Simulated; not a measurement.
**Ru(0001) / 3 layers Re(0001) / Ru(0001): conductance against the span of the density's k-mesh**

A convergence study of Ru(0001) / 3 layers Re(0001) / Ru(0001) over the span of the density's k-mesh.

Calculated with an electronic-structure code; plane-wave DFT, PBE, PAW files; ballistic transport by layer matching (Landauer), zero bias.

Most raw output is cut from this account.

## Step 1: Starting point

The cell holds 12 atoms: 9 Ru and 3 Re. Cell: a = 2.706 Å, b = 2.706 Å, c = 26.230 Å, α = 90.0°, β = 90.0°, γ = 120.0°. It derives from Ru and Re. Regions: lead, 9 atoms (9 Ru); films, 3 atoms (3 Re). The structure is stacked along c, and the current runs across the ab planes.

## Step 2: Rung 1

This rung of a ladder sets the span of the density's k-mesh to 8 Å, coarser than advised. Energies from -0.27 to 0.27 eV in steps of 0.036 eV cover the slope of the Fermi function at 300 K, so the program can form a conductance.

Input file input.yaml:

```yaml
crystal:
  lattice:
    - [2.7058, 0.0, 0.0]
    - [-1.3529, 2.3432915376, 0.0]
    - [0.0, 0.0, 26.2304745816]
  atoms:
    - { symbol: Ru, position: [0.3333333333, 0.6666666667, 0.0408103558] }
    - { symbol: Ru, position: [0.6666666667, 0.3333333333, 0.1224310673] }
    - { symbol: Ru, position: [0.3333333333, 0.6666666667, 0.2040517789] }
    - { symbol: Ru, position: [0.6666666667, 0.3333333333, 0.2856724905] }
    - { symbol: Re, position: [0.3333333333, 0.6666666667, 0.3707184456] }
    - { symbol: Re, position: [0.6666666667, 0.3333333333, 0.4591896442] }
    - { symbol: Re, position: [0.3333333333, 0.6666666667, 0.5476608429] }
    - { symbol: Ru, position: [0.6666666667, 0.3333333333, 0.632706798] }
    - { symbol: Ru, position: [0.3333333333, 0.6666666667, 0.7143275095] }
    - { symbol: Ru, position: [0.6666666667, 0.3333333333, 0.7959482211] }
    - { symbol: Ru, position: [0.3333333333, 0.6666666667, 0.8775689327] }
    - { symbol: Ru, position: [0.6666666667, 0.3333333333, 0.9591896442] }
kpoints:
  mp_grid: { grid: [4, 4, 1] }
hamiltonian:
  xc: pbe
scf:
  occupations: { method: fermi_dirac, width: 0.1 }
output:
  transmission:
    leads: [[0, 2]]
    kmesh: [20, 20]
    e_range: [-0.27, 0.27]
    de: 0.036
```

On the command line:

```console
> dft run input.yaml --threads 4 --pin off --max-ram 8192MiB --backend cpu --events-out ev --progress --plain --runs-dir out
```

Run time: 39 s. Hardware: 4 threads of Arm Neoverse V2, shared host; peak memory 0.55 GiB.

The run finished; it serves as a test, and its numbers are not taken as the result.

## Step 3: Rung 2

This rung of a ladder sets the span of the density's k-mesh to 12 Å, coarser than advised.

Changes to input.yaml since step 2:

```diff
@@ -19,3 +19,3 @@
 kpoints:
-  mp_grid: { grid: [4, 4, 1] }
+  mp_grid: { grid: [6, 6, 1] }
 hamiltonian:
```

Wall time 40 s (4 threads); peak memory 0.67 GiB; 100 s of CPU time.

The run finished; it serves as a test, and its numbers are not taken as the result.

## Step 4: Rung 3

This rung of a ladder sets the span of the density's k-mesh to 18 Å.

Changes to input.yaml since step 3:

```diff
@@ -19,3 +19,3 @@
 kpoints:
-  mp_grid: { grid: [6, 6, 1] }
+  mp_grid: { grid: [8, 8, 1] }
 hamiltonian:
```

Elapsed: 43 s, on 4 threads; peak memory 0.69 GiB; 1.8 min of CPU time.

This step gave:

| Property | Result |
| --- | --- |
| free energy | -85512.5487 eV |
| energy at zero smearing | -85512.3886 eV |
| Fermi energy | 23.67 eV |
| cell area | 6.340 Å² |
| step of the lead's potential | 13.5 meV |
| ballistic conductance of the lead | 1.59e15 S/m² |
| estimated errors of the lead's conductance | 0, 8, 5.4 % (band edges, k-mesh, distance from neutral) |
| lead conductance per cell | 1.300 G₀ |
| conductance of the junction | 1.04e15 S/m² |
| junction conductance per cell | 0.8507 G₀ |
| estimated errors of the junction's conductance | 0.7, 0, 8.9, 3.6, 1.1 % (energy step, band edges, k-mesh, leads' steps, distance from neutral) |
| area resistance that the stack adds (contact term taken off, spin by spin) | 0.3328 fΩ m² |

Per spin. The transmission, zone mean by energy, zero at the Fermi level:

```csv
energy (eV),"transmission, zone mean"
-0.270,1.04
-0.234,1.00
-0.198,0.956
-0.162,0.904
-0.126,0.848
-0.090,0.852
-0.054,0.849
-0.018,0.850
0.018,0.848
0.054,0.853
0.090,0.856
0.126,0.877
0.162,0.859
0.198,0.834
0.234,0.854
0.270,0.827
```

The lead's potential steps by 14 meV from period to period, small in itself. The program estimates the junction's conductance to 8.9 % from the k-mesh, 1.1 % from the leads' distance from neutral and 3.6 % from their steps.

## Step 5: Rung 4

This rung of a ladder sets the span of the density's k-mesh to 27 Å.

Changes to input.yaml since step 4:

```diff
@@ -19,3 +19,3 @@
 kpoints:
-  mp_grid: { grid: [8, 8, 1] }
+  mp_grid: { grid: [12, 12, 1] }
 hamiltonian:
```

Wall time 45 s (4 threads); peak memory 0.79 GiB.

Numbers from this step:

```
free energy                                                                : -85512.5296 eV
energy at zero smearing                                                    : -85512.3593 eV
Fermi energy                                                               : 23.71 eV
step of the lead's potential                                               : 11.8 meV
ballistic conductance of the lead                                          : 1.66e15 S/m²
estimated errors of the lead's conductance                                 : 0, 8.3, 1.3 % (band edges, k-mesh, distance from neutral)
lead conductance per cell                                                  : 1.355 G₀
junction conductance per cell                                              : 0.8539 G₀
estimated errors of the junction's conductance                             : 0, 0.2, 8.3, 5.3, 0.1 % (energy step, band edges, k-mesh, leads' steps, distance from neutral)
area resistance that the stack adds (contact term taken off, spin by spin) : 0.3544 fΩ m²
```

The conductance of the junction is 1.0e15 S/m², 0.38 % over the 1.0e15 S/m² of the last finished run, within the error estimates, leads' steps apart, of 8.9 and 8.3 %.

## Step 6: Rung 5

This rung of a ladder sets the span of the density's k-mesh to 40 Å.

Changes to input.yaml since step 5:

```diff
@@ -19,3 +19,3 @@
 kpoints:
-  mp_grid: { grid: [12, 12, 1] }
+  mp_grid: { grid: [18, 18, 1] }
 hamiltonian:
```

Run time: 55 s. Hardware: 4 threads; peak memory 0.93 GiB; 2.7 min of CPU time.

This step gave:

| Item | Value |
| --- | --- |
| free energy | -85512.5124 eV |
| energy at zero smearing | -85512.3381 eV |
| Fermi energy | 23.70 eV |
| step of the lead's potential | 8.7 meV |
| ballistic conductance of the lead | 1.63e15 S/m² |
| estimated errors of the lead's conductance | 0, 8, 2.9 % (band edges, k-mesh, distance from neutral) |
| lead conductance per cell | 1.333 G₀ |
| junction conductance per cell | 0.8531 G₀ |
| estimated errors of the junction's conductance | 0.1, 0.3, 8.5, 3.2, 0.3 % (energy step, band edges, k-mesh, leads' steps, distance from neutral) |
| area resistance that the stack adds (contact term taken off, spin by spin) | 0.3454 fΩ m² |

Per spin. The transmission, zone mean by energy, zero at the Fermi level:

```csv
energy (eV),"transmission, zone mean"
-0.270,1.01
-0.234,0.972
-0.198,0.915
-0.162,0.854
-0.126,0.835
-0.090,0.853
-0.054,0.858
-0.018,0.849
0.018,0.849
0.054,0.867
0.090,0.867
0.126,0.827
0.162,0.822
0.198,0.821
0.234,0.815
0.270,0.761
```

The conductance of the junction is 1.0e15 S/m², 0.096 % under the 1.0e15 S/m² of the last finished run, within the error estimates, leads' steps apart, of 8.3 and 8.5 %.

## Step 7: Rung 6

This rung of a ladder sets the span of the density's k-mesh to 60 Å.

Changes to input.yaml since step 6:

```diff
@@ -19,3 +19,3 @@
 kpoints:
-  mp_grid: { grid: [18, 18, 1] }
+  mp_grid: { grid: [26, 26, 1] }
 hamiltonian:
```

The job ended after 75 s (4 threads; peak memory 1.2 GiB).

This step gave:

```yaml
free_energy: -85512.5117 eV
energy_at_zero_smearing: -85512.3399 eV
step_of_the_lead_s_potential: 13.4 meV
ballistic_conductance_of_the_lead: 1.64e15 S/m²
estimated_errors_of_the_lead_s_conductance: 0, 8.1, 2.2 % (band edges, k-mesh, distance from neutral)
lead_conductance_per_cell: 1.343 G₀
junction_conductance_per_cell: 0.8540 G₀
estimated_errors_of_the_junction_s_conductance: 0.1, 0.3, 8.4, 6.6, 0.2 % (energy step, band edges, k-mesh, leads' steps, distance from neutral)
area_resistance_that_the_stack_adds_contact_term_taken_off_spin_by_spin: 0.3491 fΩ m²
```

The conductance of the junction is 1.0e15 S/m², 0.11 % over the 1.0e15 S/m² of the last finished run, within the error estimates, leads' steps apart, of 8.5 and 8.4 %.

## Step 8: Cost and result by level

Times are for 4 threads of Arm Neoverse V2, shared host. Results by setting:

```
no.  rung (Å)  conductance of the junction (S/m²)  area resistance that the stack adds (contact term taken off, spin by spin) (fΩ m²)  time  memory (GiB)
  1        18                             1.04e15                                                                              0.3328  43 s          0.69
  2        27                             1.04e15                                                                              0.3544  45 s          0.79
  3        40                             1.04e15                                                                              0.3454  55 s          0.93
  4        60                             1.04e15                                                                              0.3491  75 s           1.2
```

The runs together. The transmission, zone mean by energy, zero at the Fermi level:

```
energy (eV)     18     27     40     60
     -0.270   1.04   1.00   1.01   1.00
     -0.234   1.00  0.959  0.972  0.965
     -0.198  0.956  0.894  0.915  0.913
     -0.162  0.904  0.843  0.854  0.855
     -0.126  0.848  0.847  0.835  0.839
     -0.090  0.852  0.856  0.853  0.854
     -0.054  0.849  0.858  0.858  0.858
     -0.018  0.850  0.849  0.849  0.848
      0.018  0.848  0.848  0.849  0.849
      0.054  0.853  0.863  0.867  0.874
      0.090  0.856  0.855  0.867  0.860
      0.126  0.877  0.822  0.827  0.825
      0.162  0.859  0.820  0.822  0.821
      0.198  0.834  0.811  0.821  0.819
      0.234  0.854  0.787  0.815  0.793
      0.270  0.827  0.755  0.761  0.766
```

## Step 9: Summary of results

```yaml
conductance_span_of_the_density_s_k_mesh_18: 1.040×10¹⁵ S/m²
conductance_span_of_the_density_s_k_mesh_27: 1.044×10¹⁵ S/m²
conductance_span_of_the_density_s_k_mesh_40: 1.042×10¹⁵ S/m²
conductance_span_of_the_density_s_k_mesh_60: 1.044×10¹⁵ S/m²
```

What this shows: Over the ladder the conductance spans 7.2 %. Distance from the last rung (60, 75 s): 8: 3.6 % in 39 s; 12: 3.4 % in 40 s; 18: 0.39 % in 43 s; 27: 0.0096 % in 45 s; 40: 0.11 % in 55 s. From 18 on, every rung lies within 2 % of the last, at 58 % of its time. The area resistance, a difference of two terms and so more sensitive, spans 0.333 to 0.354 fΩ m² over the rungs at advised settings. The last rung is a reference, not a proven limit, and errors from the settings that all rungs share don't show in this ladder. Spin-orbit coupling is left out, which matters for Re. Among the rungs at advised settings, the program's error estimate for the conductance, leads' steps apart, is near 8.9 %. Re(0001) is compressed by 2.0 % in plane to fit Ru(0001), at its own atomic volume.

[Logs are printed without paths, hosts, clocks, repeated set-up lines and the standing remarks that a program may print on its own settings, such as how far it seeks lower states.]

[Hosts, paths, dates, database ids (printed as entryN), source tags and the programs' standing remarks are cut or masked in the printed files.]
